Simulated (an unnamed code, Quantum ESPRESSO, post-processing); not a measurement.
# 1T-NiTe2, 1 layer in a field-effect set-up, part 5 of 7

Aim: where the induced charge goes and how the bands change when 1T-NiTe2, 1 layer is doped by a gate.

Quantum ESPRESSO 7.5; plane-wave DFT, PBE, GBRV ultrasoft pseudopotentials; geometry by the unnamed code with PAW datasets.

So far. Step 7 (Self-consistent run: charge 0.0247 e against a gate): The run needed 15 iterations to bring the estimated error under 1e-07 Ry. Step 8 (Density by pp.x): The density integrates to 29.975 electrons, as the 29.98 of the input ask.

## Step 11: SCF with pw.x: charge 0.0742 e against a gate

Input file g2.in:

```
&control
  prefix = 'g2'
  outdir = './out'
  pseudo_dir = './pseudo'
  calculation = 'scf'
  tprnfor = .true.
  tefield = .true.
  dipfield = .true.
  gate = .true.
/
&system
  ibrav = 0
  nat = 3
  ntyp = 2
  ecutwfc = 40
  ecutrho = 200
  occupations = 'smearing'
  smearing = 'fd'
  degauss = 0.004
  edir = 3
  emaxpos = 0.224696
  eopreg = 0.01
  eamp = 0.0
  zgate = 0.236696
  block = .true.
  block_1 = 0.155077
  block_2 = 0.318316
  block_height = 2.0
  tot_charge = 0.0742
  nbnd = 21
/
&electrons
  conv_thr = 1e-07
  mixing_beta = 0.4
  electron_maxstep = 120
  mixing_mode = 'local-TF'
  startingpot = 'file'
/
ATOMIC_SPECIES
  Te  127.6000  te_pbe_v1.uspp.F.UPF
  Ni  58.6934  ni_pbe_v1.4.uspp.F.UPF
CELL_PARAMETERS angstrom
  3.78741583233186 0.00000000000000 0.00000000000000
  -1.89370791616593 3.27999832549477 0.00000000000000
  0.00000000000000 0.00000000000000 24.50396166100000
ATOMIC_POSITIONS crystal
  Te  0.666666666667 0.333333333333 0.444446763712
  Ni  -0.000000000000 0.000000000000 0.499999998952
  Te  0.333333333333 0.666666666667 0.555553237336
K_POINTS automatic
  12 12 1 0 0 0
```

Started as:

```console
cp -r out/g1.save out/g2.save
OMP_NUM_THREADS=1 mpirun -n 4 pw.x -nk 4 -in g2.in > g2.out
```

Output:

```text
[banner, memory and clock lines left out]
Program PWSCF v.7.5 starts
[...]
Message from routine setup:
[...]
number of electrons       =        29.93
     number of Kohn-Sham states=           21
     kinetic-energy cutoff     =      40.0000  Ry
     charge density cutoff     =     200.0000  Ry
[...]
number of k points=    19  Fermi-Dirac smearing, width (Ry)=  0.0040
[...]
Dense  grid:    98003 G-vectors     FFT dimensions: (  36,  36, 216)
[...]
The initial density is read from file :
[...]
negative rho (up, down):  1.434E-03 0.000E+00
[...]
Starting wfcs are   21 randomized atomic wfcs
[...]
negative rho (up, down):  1.098E-03 0.000E+00
[...]
estimated scf accuracy    <       0.41098705 Ry
[...]
negative rho (up, down):  1.729E-03 0.000E+00
[...]
estimated scf accuracy    <       0.10129906 Ry
[...]
negative rho (up, down):  2.550E-03 0.000E+00
[...]
estimated scf accuracy    <       0.04028577 Ry
[...]
negative rho (up, down):  2.422E-03 0.000E+00
[...]
estimated scf accuracy    <       0.00290663 Ry
[...]
negative rho (up, down):  1.906E-03 0.000E+00
[...]
estimated scf accuracy    <       0.00128221 Ry
[...]
negative rho (up, down):  1.044E-03 0.000E+00
[...]
estimated scf accuracy    <       0.00038926 Ry
[...]
negative rho (up, down):  4.307E-04 0.000E+00
[...]
estimated scf accuracy    <       0.00027640 Ry
[...]
negative rho (up, down):  7.083E-04 0.000E+00
[...]
estimated scf accuracy    <       0.00020918 Ry
[...]
negative rho (up, down):  7.573E-04 0.000E+00
[...]
estimated scf accuracy    <       0.00014180 Ry
[...]
negative rho (up, down):  1.280E-03 0.000E+00
[...]
estimated scf accuracy    <       0.00008851 Ry
[...]
negative rho (up, down):  1.455E-03 0.000E+00
[...]
estimated scf accuracy    <       0.00001845 Ry
[...]
negative rho (up, down):  1.507E-03 0.000E+00
[...]
estimated scf accuracy    <       0.00000341 Ry
[...]
negative rho (up, down):  1.477E-03 0.000E+00
[...]
estimated scf accuracy    <       0.00000084 Ry
[...]
negative rho (up, down):  1.452E-03 0.000E+00
[...]
Total length         45.8427 bohr
[...]
estimated scf accuracy    <       0.00000050 Ry
[...]
negative rho (up, down):  1.446E-03 0.000E+00
[...]
Computed dipole along edir(3) :
[...]
Dipole                0.5130 Ry au,          1.3039 Debye
        Dipole field          0.0031 Ry au,
        Potential amp.       -0.2877 Ry
        Total length         45.8427 bohr
[...]
the Fermi energy is    -1.6866 ev
!    total energy              =    -391.39144821 Ry
     estimated scf accuracy    <       0.00000004 Ry
     smearing contrib. (-TS)   =      -0.00077480 Ry
     internal energy E=F+TS    =    -391.39067341 Ry
[...]
one-electron contribution =   -1751.30602178 Ry
     hartree contribution      =     875.12097009 Ry
     xc contribution           =     -64.39922424 Ry
     ewald contribution        =     543.55228274 Ry
     electric field correction =       0.00160983 Ry
     gate field correction     =       5.63970995 Ry
     convergence has been achieved in  15 iterations
     negative rho (up, down):  1.446E-03 0.000E+00
[...]
Total force =     0.006787     Total SCF correction =     0.000503
[...]
```

Numbers from this step:

- Fermi energy: -1.687 eV

## Step 12: Valence density

Input file g2.rho.in:

```
&inputpp
  prefix = 'g2'
  outdir = './out'
  filplot = 'g2.rho.dat'
  plot_num = 0
/
```

Started as:

```console
OMP_NUM_THREADS=1 mpirun -n 4 pp.x -in g2.rho.in > g2.rho.out
```

Read from the output:

* electrons by integration: 29.93 e

## Step 13: Potential by pp.x

The vacuum level is read from the electrostatic potential (plot_num = 11), averaged over planes.

Input file g2.pot.in:

```
&inputpp
  prefix = 'g2'
  outdir = './out'
  filplot = 'g2.pot.dat'
  plot_num = 11
/
```

Started as:

```console
OMP_NUM_THREADS=1 mpirun -n 4 pp.x -in g2.pot.in > g2.pot.out
```

## Step 14: Bands along a path: charge 0.0742 e against a gate

Input file g2.bands.in:

```
&control
  prefix = 'g2.bands'
  outdir = './out'
  pseudo_dir = './pseudo'
  calculation = 'bands'
  tefield = .true.
  dipfield = .true.
  gate = .true.
/
&system
  ibrav = 0
  nat = 3
  ntyp = 2
  ecutwfc = 40
  ecutrho = 200
  occupations = 'smearing'
  smearing = 'fd'
  degauss = 0.004
  edir = 3
  emaxpos = 0.224696
  eopreg = 0.01
  eamp = 0.0
  zgate = 0.236696
  block = .true.
  block_1 = 0.155077
  block_2 = 0.318316
  block_height = 2.0
  tot_charge = 0.0742
  nbnd = 21
/
&electrons
  conv_thr = 1e-07
  mixing_beta = 0.4
  electron_maxstep = 120
  mixing_mode = 'local-TF'
/
ATOMIC_SPECIES
  Te  127.6000  te_pbe_v1.uspp.F.UPF
  Ni  58.6934  ni_pbe_v1.4.uspp.F.UPF
CELL_PARAMETERS angstrom
  3.78741583233186 0.00000000000000 0.00000000000000
  -1.89370791616593 3.27999832549477 0.00000000000000
  0.00000000000000 0.00000000000000 24.50396166100000
ATOMIC_POSITIONS crystal
  Te  0.666666666667 0.333333333333 0.444446763712
  Ni  -0.000000000000 0.000000000000 0.499999998952
  Te  0.333333333333 0.666666666667 0.555553237336
K_POINTS crystal_b
4
  0.0000000000 0.0000000000 0.0000000000 14
  0.5000000000 0.0000000000 0.0000000000 14
  0.3333333333 0.3333333333 0.0000000000 14
  0.0000000000 0.0000000000 0.0000000000 1
```

Started as:

```console
cp -r out/g2.save out/g2.bands.save
cp out/g2.xml out/g2.bands.xml
OMP_NUM_THREADS=1 mpirun -n 4 pw.x -nk 4 -in g2.bands.in > g2.bands.out
```

Output:

```text
[banner, memory and clock lines left out]
Program PWSCF v.7.5 starts
[citation notice left out]

[...]
Message from routine setup:
[...]
bravais-lattice index     =            0
     lattice parameter (alat)  =       7.1572  a.u.
     unit-cell volume          =    2054.2321 (a.u.)^3
     number of atoms/cell      =            3
     number of atomic types    =            2
     number of electrons       =        29.93
     number of Kohn-Sham states=           21
     kinetic-energy cutoff     =      40.0000  Ry
     charge density cutoff     =     200.0000  Ry
     Exchange-correlation=  SLA  PW   PBX  PBC
                           (   1   4   3   4   0   0   0)

[...]
PseudoPot. # 1 for Te read from file:
     ./pseudo/te_pbe_v1.uspp.F.UPF
     Pseudo is Ultrasoft + core correction, Zval =  6.0
     Generated by new atomic code, or converted to UPF format
     Using radial grid of  891 points,  5 beta functions with:
                l(1) =   0
                l(2) =   0
                l(3) =   1
                l(4) =   1
                l(5) =   2
     Q(r) pseudized with  6 coefficients,  rinner =    1.800   1.800   1.800
                                                       1.800   1.800

     PseudoPot. # 2 for Ni read from file:
     ./pseudo/ni_pbe_v1.4.uspp.F.UPF
     Pseudo is Ultrasoft + core correction, Zval = 18.0
     Generated by new atomic code, or converted to UPF format
     Using radial grid of  865 points,  6 beta functions with:
                l(1) =   0
                l(2) =   0
                l(3) =   1
                l(4) =   1
                l(5) =   2
                l(6) =   2
     Q(r) pseudized with 10 coefficients,  rinner =    0.980   0.980   0.980
                                                       0.980   0.980

     atomic species   valence    mass     pseudopotential
     Te                6.00   127.60000     Te( 1.00)
     Ni               18.00    58.69340     Ni( 1.00)

      6 Sym. Ops. (no inversion) found

                                    s                        frac. trans.

      isym =  1     identity

 cryst.   s( 1) = (     1          0          0      )
                  (     0          1          0      )
                  (     0          0          1      )

 cart.    s( 1) = (  1.0000000  0.0000000  0.0000000 )
                  (  0.0000000  1.0000000  0.0000000 )
                  (  0.0000000  0.0000000  1.0000000 )

      isym =  2     120 deg rotation - cryst. axis [0,0,1]

 cryst.   s( 2) = (     0          1          0      )
                  (    -1         -1          0      )
                  (     0          0          1      )

 cart.    s( 2) = ( -0.5000000 -0.8660254  0.0000000 )
                  (  0.8660254 -0.5000000  0.0000000 )
                  (  0.0000000  0.0000000  1.0000000 )

      isym =  3     120 deg rotation - cryst. axis [0,0,-1]

 cryst.   s( 3) = (    -1         -1          0      )
                  (     1          0          0      )
                  (     0          0          1      )

 cart.    s( 3) = ( -0.5000000  0.8660254  0.0000000 )
                  ( -0.8660254 -0.5000000  0.0000000 )
                  (  0.0000000  0.0000000  1.0000000 )

      isym =  4     inv. 180 deg rotation - cart. axis [1,0,0]

 cryst.   s( 4) = (    -1          0          0      )
                  (     1          1          0      )
                  (     0          0          1      )

 cart.    s( 4) = ( -1.0000000  0.0000000  0.0000000 )
                  (  0.0000000  1.0000000  0.0000000 )
                  (  0.0000000  0.0000000  1.0000000 )

      isym =  5     inv. 180 deg rotation - cryst. axis [0,1,0]

 cryst.   s( 5) = (     1          1          0      )
                  (     0         -1          0      )
                  (     0          0          1      )

 cart.    s( 5) = (  0.5000000  0.8660254  0.0000000 )
                  (  0.8660254 -0.5000000  0.0000000 )
                  (  0.0000000  0.0000000  1.0000000 )

      isym =  6     inv. 180 deg rotation - cryst. axis [1,1,0]

 cryst.   s( 6) = (     0         -1          0      )
                  (    -1          0          0      )
                  (     0          0          1      )

 cart.    s( 6) = (  0.5000000 -0.8660254  0.0000000 )
                  ( -0.8660254 -0.5000000  0.0000000 )
                  (  0.0000000  0.0000000  1.0000000 )

[...]
number of k points=    43  Fermi-Dirac smearing, width (Ry)=  0.0040
[...]
Dense  grid:    98003 G-vectors     FFT dimensions: (  36,  36, 216)

     Smooth grid:    70273 G-vectors     FFT dimensions: (  30,  30, 192)

     Adding charged plate to compensate the charge of the system - add_gatefield
     see PRB 89, 245406 (2014), works only for 2D systems perpendicular to z
                                i.e. 3rd lattice vector is (0,0,c)

        prefactor of the potential in [Ha a.u.]:     0.010509
               position of the gate within cell:     0.23670
         ion-gate + gate-gate contribution to the total energy:     5.639710
                         gate-gate contribution:     0.006018

        Adding potential to prevent charge spilling into region of the gate
        Potential is linearly increased and decreased within the first/last eopreg of block_size
        block_size =  0.16324 in units of unit cell length
        block_height =  2.00000 in Ry

     Check: negative core charge=   -0.000002

     The potential is recalculated from file :
     ./out/g2.bands.save/charge-density

     negative rho (up, down):  1.446E-03 0.000E+00

     Adding external electric field

     Computed dipole along edir(3) :
        Elec. dipole         -1.9447 Ry au,         -4.9430 Debye
        Ion. dipole          -1.9416 Ry au,         -4.9350 Debye
        Dipole                0.5130 Ry au,          1.3039 Debye
        Dipole field          0.0031 Ry au,

        Potential amp.       -0.2877 Ry
        Total length         45.8427 bohr

     Starting wfcs are   21 randomized atomic wfcs

     Band Structure Calculation
     Davidson diagonalization with overlap

     Computing kpt #:     1  of    11 on this pool

     Computing kpt #:     2  of    11 on this pool

     Computing kpt #:     3  of    11 on this pool

     Computing kpt #:     4  of    11 on this pool

     Computing kpt #:     5  of    11 on this pool

     Computing kpt #:     6  of    11 on this pool

     Computing kpt #:     7  of    11 on this pool

     Computing kpt #:     8  of    11 on this pool

     Computing kpt #:     9  of    11 on this pool

     Computing kpt #:    10  of    11 on this pool

     Computing kpt #:    11  of    11 on this pool

     ethr =  3.34E-10,  avg # of iterations = 61.0

     End of band structure calculation

          k = 0.0000 0.0000 0.0000 (  8739 PWs)   bands (ev):

  -105.4588 -65.8605 -65.8605 -65.8589 -14.9645 -12.9913  -6.4250  -5.2461
    -5.2461  -4.0295  -4.0295  -3.3949  -2.3165  -1.2576  -1.2576  -0.0854
    -0.0854   2.1366   2.6374   2.9127   3.4752

          k = 0.0357 0.0206 0.0000 (  8771 PWs)   bands (ev):

  -105.4588 -65.8606 -65.8606 -65.8589 -14.9498 -12.9833  -6.4120  -5.2669
    -5.2427  -4.0385  -4.0350  -3.4039  -2.2959  -1.3673  -1.2963  -0.1748
    -0.0860   2.1593   2.6638   3.0162   3.5021

[...]
```

This step gave:

* valence top, on the run's zero: -1.258 eV
* conduction bottom, on the run's zero: -1.681 eV

Band numbers count within the set of bands kept for display. Electronic bands along the path, in eV, zero at the Fermi level; # counts the bands kept:

| point | #6 | #7 | #8 | #9 | #10 | #11 | #12 | #13 |
| --- | --- | --- | --- | --- | --- | --- | --- | --- |
| Γ | -1.71 | -0.63 | 0.43 | 0.43 | 1.60 | 1.60 | 3.82 | 4.32 |
| halfway | -2.10 | -1.44 | -0.77 | -0.66 | 0.32 | 1.47 | 4.10 | 4.62 |
| M | -2.12 | -2.12 | -2.00 | -1.89 | 0.84 | 1.33 | 3.09 | 5.18 |
| halfway | -2.35 | -2.15 | -1.72 | -1.62 | 0.43 | 0.77 | 4.25 | 6.06 |
| K | -2.78 | -2.21 | -1.66 | -1.65 | 0.37 | 0.37 | 4.55 | 6.47 |
| halfway | -2.11 | -1.50 | -1.47 | -0.45 | 0.37 | 0.88 | 4.77 | 5.31 |
| Γ | -1.71 | -0.63 | 0.43 | 0.43 | 1.60 | 1.60 | 3.82 | 4.32 |

By band count these two levels touch or overlap: there is no gap, and they are no band edges.

## Step 15: Induced charge

Table of planar mean by z:

| z (Å) | planar mean (e/Å³) |
| --- | --- |
| 4 | -6.4e-8 |
| 5 | -6.4e-7 |
| 6 | -6.7e-6 |
| 7 | -7.6e-5 |
| 8 | -5.3e-4 |
| 9 | -0.00220 |
| 10 | -0.00285 |
| 11 | -4.9e-4 |
| 12 | 1.1e-4 |
| 13 | 4.5e-5 |
| 14 | -9.7e-5 |
| 15 | -1.9e-5 |
| 16 | 1.3e-5 |
| 17 | 4.2e-6 |
| 18 | 7.6e-7 |
| 19 | 1.2e-7 |

Running integral, electrons below z against z:

| z (Å) | running integral, electrons below z (e/Å²) |
| --- | --- |
| 5 | -3.2e-7 |
| 6 | -3.3e-6 |
| 7 | -3.6e-5 |
| 8 | -3.2e-4 |
| 9 | -0.00160 |
| 10 | -0.00479 |
| 11 | -0.00584 |
| 12 | -0.00604 |
| 13 | -0.00591 |
| 14 | -0.00592 |
| 15 | -0.00599 |
| 16 | -0.00598 |
| 17 | -0.00598 |
| 18 | -0.00597 |
| 19 | -0.00597 |
| 20 | -0.00597 |
| 21 | -0.00597 |
| 22 | -0.00597 |
| 23 | -0.00597 |
| 24 | -0.00597 |

## Step 16: SCF with pw.x: charge 0.1485 e against a gate

g3.in, as its differences from the input of step 11:

```diff
@@ -1,3 +1,3 @@
 &control
-  prefix = 'g2'
+  prefix = 'g3'
   outdir = './out'
@@ -28,3 +28,3 @@
   block_height = 2.0
-  tot_charge = 0.0742
+  tot_charge = 0.1485
   nbnd = 21
```

Started as:

```console
cp -r out/g2.save out/g3.save
OMP_NUM_THREADS=1 mpirun -n 4 pw.x -nk 4 -in g3.in > g3.out
```

Output:

```text
[banner, memory and clock lines left out]
Program PWSCF v.7.5 starts
[...]
Message from routine setup:
[...]
number of electrons       =        29.85
     number of Kohn-Sham states=           21
     kinetic-energy cutoff     =      40.0000  Ry
     charge density cutoff     =     200.0000  Ry
[...]
number of k points=    19  Fermi-Dirac smearing, width (Ry)=  0.0040
[...]
Dense  grid:    98003 G-vectors     FFT dimensions: (  36,  36, 216)
[...]
The initial density is read from file :
[...]
negative rho (up, down):  1.442E-03 0.000E+00
[...]
Starting wfcs are   21 randomized atomic wfcs
[...]
negative rho (up, down):  1.181E-03 0.000E+00
[...]
estimated scf accuracy    <       0.98585525 Ry
[...]
negative rho (up, down):  2.519E-03 0.000E+00
[...]
estimated scf accuracy    <       0.20129082 Ry
[...]
negative rho (up, down):  4.307E-03 0.000E+00
[...]
estimated scf accuracy    <       0.09746925 Ry
[...]
negative rho (up, down):  4.504E-03 0.000E+00
[...]
estimated scf accuracy    <       0.00679889 Ry
[...]
negative rho (up, down):  3.409E-03 0.000E+00
[...]
estimated scf accuracy    <       0.00342487 Ry
[...]
negative rho (up, down):  1.895E-03 0.000E+00
[...]
estimated scf accuracy    <       0.00095783 Ry
[...]
negative rho (up, down):  5.606E-04 0.000E+00
[...]
estimated scf accuracy    <       0.00071717 Ry
[...]
negative rho (up, down):  7.713E-04 0.000E+00
[...]
estimated scf accuracy    <       0.00052037 Ry
[...]
negative rho (up, down):  5.751E-04 0.000E+00
[...]
estimated scf accuracy    <       0.00033487 Ry
[...]
negative rho (up, down):  1.843E-03 0.000E+00
[...]
estimated scf accuracy    <       0.00017712 Ry
[...]
negative rho (up, down):  1.729E-03 0.000E+00
[...]
estimated scf accuracy    <       0.00008680 Ry
[...]
negative rho (up, down):  1.830E-03 0.000E+00
[...]
estimated scf accuracy    <       0.00001410 Ry
[...]
negative rho (up, down):  1.473E-03 0.000E+00
[...]
estimated scf accuracy    <       0.00000288 Ry
[...]
negative rho (up, down):  1.499E-03 0.000E+00
[...]
estimated scf accuracy    <       0.00000205 Ry
[...]
negative rho (up, down):  1.471E-03 0.000E+00
[...]
estimated scf accuracy    <       0.00000036 Ry
[...]
negative rho (up, down):  1.456E-03 0.000E+00
[...]
Total length         45.8427 bohr
[...]
estimated scf accuracy    <       0.00000010 Ry
[...]
negative rho (up, down):  1.452E-03 0.000E+00
[...]
Computed dipole along edir(3) :
[...]
Dipole                1.0641 Ry au,          2.7046 Debye
        Dipole field          0.0065 Ry au,
        Potential amp.       -0.5968 Ry
        Total length         45.8427 bohr
[...]
the Fermi energy is    -2.0881 ev
!    total energy              =    -386.44258324 Ry
     estimated scf accuracy    <       0.00000004 Ry
     smearing contrib. (-TS)   =      -0.00084251 Ry
     internal energy E=F+TS    =    -386.44174072 Ry
[...]
one-electron contribution =   -1749.90343883 Ry
     hartree contribution      =     872.94934974 Ry
     xc contribution           =     -64.35800230 Ry
     ewald contribution        =     543.55228274 Ry
     electric field correction =       0.00692638 Ry
     gate field correction     =      11.31114156 Ry
     convergence has been achieved in  17 iterations
     negative rho (up, down):  1.452E-03 0.000E+00
[...]
Total force =     0.009045     Total SCF correction =     0.000414
[...]
```

This step gave:

- Fermi energy: -2.088 eV

## Step 17: Density by pp.x

Input file g3.rho.in:

```
&inputpp
  prefix = 'g3'
  outdir = './out'
  filplot = 'g3.rho.dat'
  plot_num = 0
/
```

Started as:

```console
OMP_NUM_THREADS=1 mpirun -n 4 pp.x -in g3.rho.in > g3.rho.out
```

This step gave:

```
electrons by integration : 29.85 e
```

(Part 5 of 7 ends here.)

[Logs are printed without paths, hosts, clocks, repeated set-up lines and the standing remarks that a program may print on its own settings, such as how far it seeks lower states.]

[Hosts, paths, dates, database ids (printed as entryN), source tags and the programs' standing remarks are cut or masked in the printed files.]

[Maps of the electrostatic potential energy from the unnamed code leave out the sawtooth potential of an applied field or a dipole correction, so their vacuum need not be flat; planar profiles and work functions include it.]
